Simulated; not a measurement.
## Li(110) slab, 3 layers: phonon inputs changed

Aim: a phonon run on Li(110) slab, 3 layers at the usual settings, then tests of other inputs against it.

Program: an electronic-structure code. Level of theory: DFT PBE, scalar-relativistic, plane waves, PAW; PAW set soft_1. Results are calculated unless marked as measured.

## (1) The starting structure

The cell holds 3 atoms: 3 Li. Cell: a = 3.035 Å, b = 3.035 Å, c = 33.671 Å, α = 90.0°, β = 90.0°, γ = 65.2°. Vacuum lies along c.

## (2) Linear response at the zone centre

The cell comes from relaxations at this level that are not shown. The zone centre comes first: it holds the modes that light can see, as far as symmetry allows. No field response is asked, since the mesh shows no gap.

Input file input.yaml:

```yaml
crystal:
  lattice:
    - [1.6343058381, 2.5576591677, 0.0]
    - [-1.6343058381, 2.5576591677, 0.0]
    - [0.0, 0.0, 33.6711858045]
  atoms:
    - { symbol: Li, position: [0.0, 0.0, 0.196106582] }
    - { symbol: Li, position: [0.5, 0.5, 0.266334695] }
    - { symbol: Li, position: [0.0, 0.0, 0.336562808] }
  periodic: [true, true, false]
kpoints:
  mp_grid: { grid: [16, 16, 1] }
hamiltonian:
  xc: pbe
  pseudopotentials: { kind: paw, paw: { folder: soft_1 } }
scf:
  occupations: { method: methfessel_paxton, width: 0.2 }
output:
  eigenvalues: true
phonons:
  method: dfpt
```

The run is started by

```sh
> dft run input.yaml --threads 4 --pin off --max-ram 16384MiB --backend cpu --events-out ev --progress --plain --runs-dir out
```

Numbers of over 12 decimals in the logs are rounded to 6 here.

Log:

```text
Warning: crystal.symmetry: narrowed to the stabiliser of the run's FFT grids — unitary ops 8 → 4. A phonons.method: dfpt run fills in the rows of the dynamical matrix that it does not solve by its symmetry operations, which is exact only for operations that map its FFT grids onto themselves: filled in by any other, the frequencies could depend on the order in which like atoms are typed, or, by more than the grids' own error, on where the crystal sits among the grids' points. Excluded: 4 operations. The run can therefore solve more perturbations, solve them on more k-points, or both, and cost more. [rest of the remark cut]
Engine: dft, aarch64-unknown-linux-gnu
Pseudopotentials: kind: paw
Pseudopotential: Li, paw, valence charge 3, recommended cutoff 420 eV (normal), soft_1/Li.paw
Functional definition: PBE
  parameter kappa = 0.804
  parameter beta = 0.066725
  exchange = pbe_x(kappa = kappa, mu = beta*pi^2/3)
  correlation = pbe_c(beta = beta)
Crystal: 3 atoms, lattice volume = 281.491 Å³
Basis set: ecut = 420 eV, 5449 PW (Γ), exchange–correlation on 48×48×480 points (8 copies of the dense FFT grid, shifted against one another)
Bands: 9, of which v1, the nominal top of the filled ones, is band 5 counted from 1 (4 counted from 0)
Symmetry: 8 space group operations
k-points: 73 of 256 (irreducible under 4 space group operations)
Non-local potential: Li, projectors of the file, l = 0: 3, l = 1: 2, l = 2: 1
PAW form: soft (Blöchl's): semilocal exchange-correlation on the pseudo side does not see the compensation charge
PAW one-centre angular grid: Li, 110 points (default); XC on 96 Gauss nodes
Initial density: superposition of atomic densities (neutral atoms: chi_scale 0, normalization atom)
Initial wavefunctions: pseudopotential atomic-orbital guess
Functional: x = pbe(κ = 0.804, μ = 0.219515), c = pbe(β = 0.066725)
SCF iter   1: F=—  HF=-614.294418 eV  |F-HF|=—  |Δ(HF+E_count)|=         —  Δρ=8.88e-3  dr2=4.13e0  ethr=3.10e-3  ⟨swp⟩=10.8  Hψ=7764  notcnv=0
preconditioner: auto → LDOS  [metal: Δε(μ)=0.064 eV  Ē_g=4.833 eV  σ=0.200 eV  W_gap=0.27  n_scr=16 (ndim 8)  ℏωp=3.8 eV  f_vac=0.669  D(μ)=1.00/eV (n_scr^D=8)  β→1.0]
SCF iter   2: F=—  HF=-614.314923 eV  |F-HF|=—  |Δ(HF+E_count)|=   2.05e-2  S|Δr|=    0.00e0  Δρ=1.13e-2  dr2=7.05e0  ethr=3.10e-3  ⟨swp⟩=6.2  Hψ=8342  notcnv=0
automatic band count: the SCF goes on with 13 bands, as 9 were too few: they end inside the smearing window of the response
SCF iter   3: F=—  HF=-613.577659 eV  |F-HF|=—  |Δ(HF+E_count)|=   7.37e-1  S|Δr|=    0.00e0  Δρ=3.11e-3  dr2=3.20e-1  ethr=3.10e-3  ⟨swp⟩=2.8  Hψ=2154  notcnv=0  defer=172
SCF iter   4: F=—  HF=-613.550637 eV  |F-HF|=—  |Δ(HF+E_count)|=   2.70e-2  S|Δr|=    0.00e0  Δρ=9.15e-4  dr2=1.43e-2  ethr=3.10e-3  ⟨swp⟩=2.5  Hψ=1446  notcnv=0  defer=171
SCF iter   5: F=—  HF=-613.548798 eV  |F-HF|=—  |Δ(HF+E_count)|=   1.84e-3  S|Δr|=    0.00e0  Δρ=3.28e-4  dr2=1.89e-3  ethr=1.59e-4  ⟨swp⟩=1.1  Hψ=1105  notcnv=0  defer=170
SCF iter   6: F=—  HF=-613.548719 eV  |F-HF|=—  |Δ(HF+E_count)|=   7.87e-5  S|Δr|=    0.00e0  Δρ=1.82e-4  dr2=9.80e-4  ethr=2.10e-5  ⟨swp⟩=1.1  Hψ=791  notcnv=0  defer=170
SCF iter   7: F=—  HF=-613.548515 eV  |F-HF|=—  |Δ(HF+E_count)|=   2.04e-4  S|Δr|=    0.00e0  Δρ=6.93e-5  dr2=9.88e-5  ethr=1.09e-5  ⟨swp⟩=1.1  Hψ=783  notcnv=0  defer=170
SCF iter   8: F=—  HF=-613.548505 eV  |F-HF|=—  |Δ(HF+E_count)|=   1.00e-5  S|Δr|=    0.00e0  Δρ=1.04e-5  dr2=5.85e-6  ethr=1.10e-6  ⟨swp⟩=1.7  Hψ=862  notcnv=0  defer=170
SCF iter   9: F=—  HF=-613.548504 eV  |F-HF|=—  |Δ(HF+E_count)|=   7.35e-7  S|Δr|=    0.00e0  Δρ=1.88e-6  dr2=1.57e-7  ethr=6.50e-8  ⟨swp⟩=1.5  Hψ=835  notcnv=0  defer=170
SCF iter  10: F=—  HF=-613.548503 eV  |F-HF|=—  |Δ(HF+E_count)|=   1.56e-6  S|Δr|=    0.00e0  Δρ=2.41e-7  dr2=1.10e-9  ethr=1.74e-9  ⟨swp⟩=1.7  Hψ=1010  notcnv=0  defer=170
SCF iter  11: F=—  HF=-613.548503 eV  |F-HF|=—  |Δ(HF+E_count)|=  2.24e-10  S|Δr|=    0.00e0  Δρ=5.07e-8  dr2=2.27e-11  ethr=1.22e-11  ⟨swp⟩=1.8  Hψ=892  notcnv=0  defer=170
SCF iter  12: F=-613.548503 eV  HF=-613.548503 eV  |F-HF|=1.32e-11  |Δ(HF+E_count)|=  4.64e-11  S|Δr|=    0.00e0  Δρ=6.85e-9  dr2=2.30e-13  ethr=1.00e-12  ⟨swp⟩=18.2  Hψ=8904  notcnv=0
the search or the solves at the SCF's close seem to have found levels that the self-consistency loop had missed (the run counts 1). By its estimate they hold under 1e-12 electrons; where the run keeps them, the occupations were computed again with them
SCF 1 converged in 12 iterations: F = -613.548503 eV  dr2 = 2.30e-13
  greatest PAW one-centre occupation: 1.000 electrons in one spin orbital (limit 2), on the Li atom at site 2 (counted from 0), in its partial waves of l = 0
DFPT response loops at Γ: preconditioner auto → none (partly filled bands, converged f_vac=0.690); β = 0.50; Broyden in place of MSR1
SCF converged after 12 iterations
Stability not checked: this state was not tested for a lower state beside it, because cold or Methfessel-Paxton smearing, or corrected tetrahedra, fill the levels in a way that the test cannot read (fill_not_monotonic; see scf.lower_state_search)
Free energy (F): -613.548503 eV
Harris-Foulkes:  -613.548503 eV  (|F-HF|=1.32e-11)
Internal energy: -613.548519 eV  (E = F + TS)
E sigma→0 (E₀):  -613.548507 eV
Entropy (-TS):   0.000017 eV (0.006 meV/atom)
Fermi energy:    -3.339997 eV
--- Per-component energies (eV) ---
  E_band       = -314.576349
  E_kinetic    = 46.510021
  E_local      = -5797.809694  (includes V_loc(G=0)·N_el)
  E_nonlocal   = -59.453765
  E_hartree    = 2789.549633
  E_xc         = -24.119734
  E_vxc        = -31.093444  (∫ρ·V_xc dr)
  E_paw        = -71.987735  (= ΣΔE_a)
  E_vpaw       = -51.829489  (= ΣTr[D̂ρ^β])
  E_aug_tail   = 0.000773  (compensation charges beyond the density's cutoff)
  E_ewald      = 2503.761981
  E_smearing   = 0.000017  (= −TS)
  E_closure    = 0.000000  (closes the sum)
  Σ components = -613.548503   (vs F -613.548503, Δ=0.00e0)
--- Band table (eV; the first three rows and the last of 73) ---
  k-point 0: bands = [... 1 lower, -50.2633, -49.8178, -6.6472, -5.6154, -3.9860, -2.9990, -0.4404 (-0.4487°), -0.1957 (-0.2245°), ... 4 higher]
  k-point 1: bands = [... 1 lower, -50.2629, -49.8174, -6.5899, -5.5572, -3.9220, -2.9226, -0.3725 (-0.3803°), -0.1196 (-0.1482°), ... 4 higher]
  k-point 2: bands = [... 1 lower, -50.2619, -49.8164, -6.4178, -5.3832, -3.7320, -2.6935, -0.1720 (-0.1787°), 0.1086 (0.0806°), ... 4 higher]
  k-point 72: bands = [... 1 lower, -50.2504, -49.8048, -3.2560, -2.0567, -0.5347, 0.0404, 0.2102, 1.5580, ... 4 higher]
  ° read free of the cell's end (the report's vacuum.weakly_bound_levels)
--- Phonons (Γ-DFPT): 9 representative perturbations + reference, on 73 of 256 k-points (Σ response iterations 30) ---
  ASR residual: 1.639e-6 → 0.000e0 eV/Å²; symmetrization residual: 1.858e-7 eV/Å²
  The last average, over the group as it would stand without the narrowing to the FFT grids, took up to 1.850e-7 eV/Å² of the zone centre's force constants
  ASR residual per site (eV/Å²): 1.59e-6 1.64e-6 1.50e-6
  Γ frequencies (cm⁻¹): -59.99 -34.84 0.00 0.00 0.00 106.52 175.51 181.80 301.74
  non-analytic LO–TO correction: not included (Born effective charges unavailable; polar crystals: no LO–TO splitting at Γ)
```

It took 38 s on 4 threads of Arm Neoverse V1, shared host; peak memory 1 GiB.

Reading the cycles: dr2 is the Hartree energy of the density residual (eV), the measure of convergence; HF is the Harris–Foulkes estimate of the energy, which meets the free energy F at convergence.

Numbers from this step:

```yaml
gap_on_the_k_mesh: 0 eV
sum_rule_residual_before_enforcement: 1.64e-6 eV/Å²
point_group: mmm
area_per_atom: 2.787 Å²
highest_optical_mode_at_the_zone_centre_no_lo_to_term: 301.7 cm⁻¹
lowest_optical_zone_centre_mode: -59.99 cm⁻¹
```

Patterns of degenerate modes are one choice out of their space. Modes at Γ (negative means imaginary):

```csv
mode,frequency (cm⁻¹),symmetry
1,-60.0,B2u
2,-34.8,B3g
3,0.0,acoustic
4,0.0,acoustic
5,0.0,acoustic
6,106.5,B2g
7,175.5,Ag
8,181.8,B3u
9,301.7,B1u
```

Displacements in mode 1 (-60.0 cm⁻¹), the largest set to 1:
```
Li1  0.00 -0.50  0.00
Li2  0.00  1.00  0.00
Li3  0.00 -0.50  0.00
```

Displacements in mode 2 (-34.8 cm⁻¹), the largest set to 1:
```
Li1  0.00  1.00  0.00
Li2  0.00  0.00  0.00
Li3  0.00 -1.00  0.00
```

Before it was imposed, the acoustic sum rule was missed by 1.6e-6 eV/Å². Small misses are needed for a sound result but don't prove that mesh and cutoff are converged. The lowest optical mode is imaginary, 60.0i cm⁻¹, so the energy falls along it.

## (3) The dispersion

Stability and thermal properties need the whole zone. Linear response on a 4×4×1 q mesh gives force constants as far as a supercell of that size would.

input.yaml, as its differences from that of step 2:

```diff
@@ -21 +21,6 @@
   method: dfpt
+  qmesh: [4, 4, 1]
+  temperatures: { t_max: 1000, t_step: 50 }
+  qpath:
+    path: [[0.0, 0.0, 0.0], [0.5, 0.5, 0.0], [0.64792454, 0.35207546, 0.0]]
+    npoints: 10
```

Log:

```text
[...]
Crystal: 3 atoms, lattice volume = 281.491 Å³
Basis set: ecut = 420 eV, 5449 PW (Γ), exchange–correlation on 48×48×480 points (8 copies of the dense FFT grid, shifted against one another)
Bands: 9, of which v1, the nominal top of the filled ones, is band 5 counted from 1 (4 counted from 0)
Symmetry: 8 space group operations
k-points: 73 of 256 (irreducible under 4 space group operations)
[...]
SCF iter   1: F=—  HF=-614.294418 eV  |F-HF|=—  |Δ(HF+E_count)|=         —  Δρ=8.88e-3  dr2=4.13e0  ethr=3.10e-3  ⟨swp⟩=10.8  Hψ=7764  notcnv=0
[...]
SCF iter  12: F=-613.548503 eV  HF=-613.548503 eV  |F-HF|=1.32e-11  |Δ(HF+E_count)|=  4.64e-11  S|Δr|=    0.00e0  Δρ=6.85e-9  dr2=2.30e-13  ethr=1.00e-12  ⟨swp⟩=18.2  Hψ=8904  notcnv=0
[...]
SCF 1 converged in 12 iterations: F = -613.548503 eV  dr2 = 2.30e-13
[...]
phonons: the bands overlap, so this run is a metal and interpolates without the dipole-dipole term. If the crystal is really an insulator or semiconductor, its LO-TO splitting is missing
NSCF: frozen V_eff on 73 k-points
WARN: eigensolver did not converge in 11 slots of this pass, the one above among them; of largest residual over every band (k=55): 1 band(s) unlocked (lowest unlocked band 12, counted from 0; max residual 6.93e-3 eV among the unlocked bands, 6.93e-3 eV over every band); of lowest unlocked band (k=29): band 12
[...]
DFPT response loops at q = (0, 0, 0) (fractional): preconditioner auto → none (partly filled bands, converged f_vac=0.690); β = 0.50; Broyden in place of MSR1
[...]
SCF converged after 12 iterations
[...]
Free energy (F): -613.548503 eV
[...]
Internal energy: -613.548519 eV  (E = F + TS)
E sigma→0 (E₀):  -613.548507 eV
Entropy (-TS):   0.000017 eV (0.006 meV/atom)
Fermi energy:    -3.339997 eV
[...]
--- Band table (eV; the first three rows and the last of 73) ---
  k-point 0: bands = [... 1 lower, -50.2633, -49.8178, -6.6472, -5.6154, -3.9860, -2.9990, -0.4404 (-0.4487°), -0.1957 (-0.2245°), ... 4 higher]
  k-point 1: bands = [... 1 lower, -50.2629, -49.8174, -6.5899, -5.5572, -3.9220, -2.9226, -0.3725 (-0.3803°), -0.1196 (-0.1482°), ... 4 higher]
  k-point 2: bands = [... 1 lower, -50.2619, -49.8164, -6.4178, -5.3832, -3.7320, -2.6935, -0.1720 (-0.1787°), 0.1086 (0.0806°), ... 4 higher]
  k-point 72: bands = [... 1 lower, -50.2504, -49.8048, -3.2560, -2.0567, -0.5347, 0.0404, 0.2102, 1.5580, ... 4 higher]
  ° read free of the cell's end (the report's vacuum.weakly_bound_levels)
--- Phonons (Γ-DFPT): 9 representative perturbations + reference (Σ response iterations 30) ---
  ASR residual: 1.648e-6 → 0.000e0 eV/Å²; symmetrization residual: 2.301e-7 eV/Å²
[...]
ASR residual per site (eV/Å²): 1.60e-6 1.65e-6 1.43e-6
  Γ frequencies (cm⁻¹): -59.99 -34.84 0.00 0.00 0.00 106.52 175.51 181.80 301.74
--- Phonons (arbitrary-q DFPT): 7 irreducible q on the 4×4×1 mesh ---
  q = [0.0000, 0.0000, 0.0000] (star 1, of the zone-centre solve; hermiticity 2.97e-7, symmetrization 9.44e-14, taken by the last average 1.20e-7): -59.99 -34.84 -0.00 0.00 0.00 106.52 175.51 181.80 301.74
  q = [0.0000, 0.2500, 0.0000] (star 4, 9 solved perturbations on 256 of 256 k-point pairs: no pair is spared here; hermiticity 3.48e-7, symmetrization 2.48e-9, taken by the last average 2.49e-7): 61.38 80.24 119.06 123.45 158.94 208.63 224.06 272.01 297.48
[...]
sum rule: each row above includes the acoustic sum rule's correction from the zone centre's row sums; it moved no ω² by more than (0.25 cm⁻¹)²
  mesh force constants: q→R imaginary residual 2.73e-18; ASR residual 1.648e-6 → 0.000e0 eV/Å²; symmetrization residual 8.882e-16 eV/Å²
  interpolated dispersion: 21 rows × 9 modes
  density of states and harmonic sums: on the 24×24×1 q-mesh, interpolated from the force constants of a 4×4×1 supercell (no non-analytic term)
  largest difference from the sums on the solved wave vectors: F 6.49e-2 eV, S 8.46e-5 and C_V 1.99e-5 eV/K
  zero-point energy: 0.112363 eV/cell   skipped modes (ω ≤ 0): 51, of them read as no rigid motion or as one in doubt: 48 (2.656e-1 modes/cell left out, lowest -59.99 cm⁻¹)   left out of the sums: 3.01e-2 of the cell's modes: C_V's classical limit lies that fraction below 3 k_B per atom; for a crystal, a wire or a layer, F and S can be off by more, and a phonons.interpolated_qmesh denser along its periods is the remedy for the sampling
```

The job ended after 8 min (4 threads; peak memory 2 GiB).

Numbers from this step:

```yaml
sum_rule_residual_before_enforcement: 1.65e-6 eV/Å²
lowest_frequency_on_the_path: -59.99 cm⁻¹
highest_frequency_on_the_path_or_at_a_solved_wavevector: 323.8 cm⁻¹
lowest_mode_on_the_q_mesh_acoustic_modes_at_gamma_apart: -59.99 cm⁻¹
```

Frequencies (cm⁻¹) solved at each irreducible wavevector; negative means imaginary. Frequencies by wavevector, by row:

```csv
q in reciprocal lattice units,star,mode 1,mode 2,mode 3,mode 4,mode 5,mode 6,mode 7,mode 8,mode 9
0 0 0,1,-60,-34.8,0,0,0,106.5,175.5,181.8,301.7
0 0.25 0,4,61.4,80.2,119.1,123.5,158.9,208.6,224.1,272,297.5
0 -0.5 0,2,93.5,121.5,153.1,192.2,201.3,241.5,299.7,314.8,317.1
0.25 0.25 0,2,-45.7,128.8,170.9,172.2,200.8,219,231.9,246.2,309.6
0.25 -0.5 0,4,102.4,118.5,219.1,230.3,249.9,286.9,293,305.2,312.5
0.25 -0.25 0,2,113.3,172.7,212.5,217.1,242.7,243.2,244.5,301.9,306.7
-0.5 -0.5 0,1,-51.4,171.7,182.1,226,294.2,305,318.5,319.6,323.8
```

Symmetry leaves 7 wavevectors to solve. The lowest mode among them, the acoustic zeros apart, lies at Γ and is imaginary, 60.0i cm⁻¹, so the energy falls along it.

(Part 1 of 2 ends here.)

[Logs are printed without paths, hosts, clocks, repeated set-up lines and the standing remarks that a program may print on its own settings, such as how far it seeks lower states.]

[Hosts, paths, dates, database ids (printed as entryN), source tags and the programs' standing remarks are cut or masked in the printed files.]
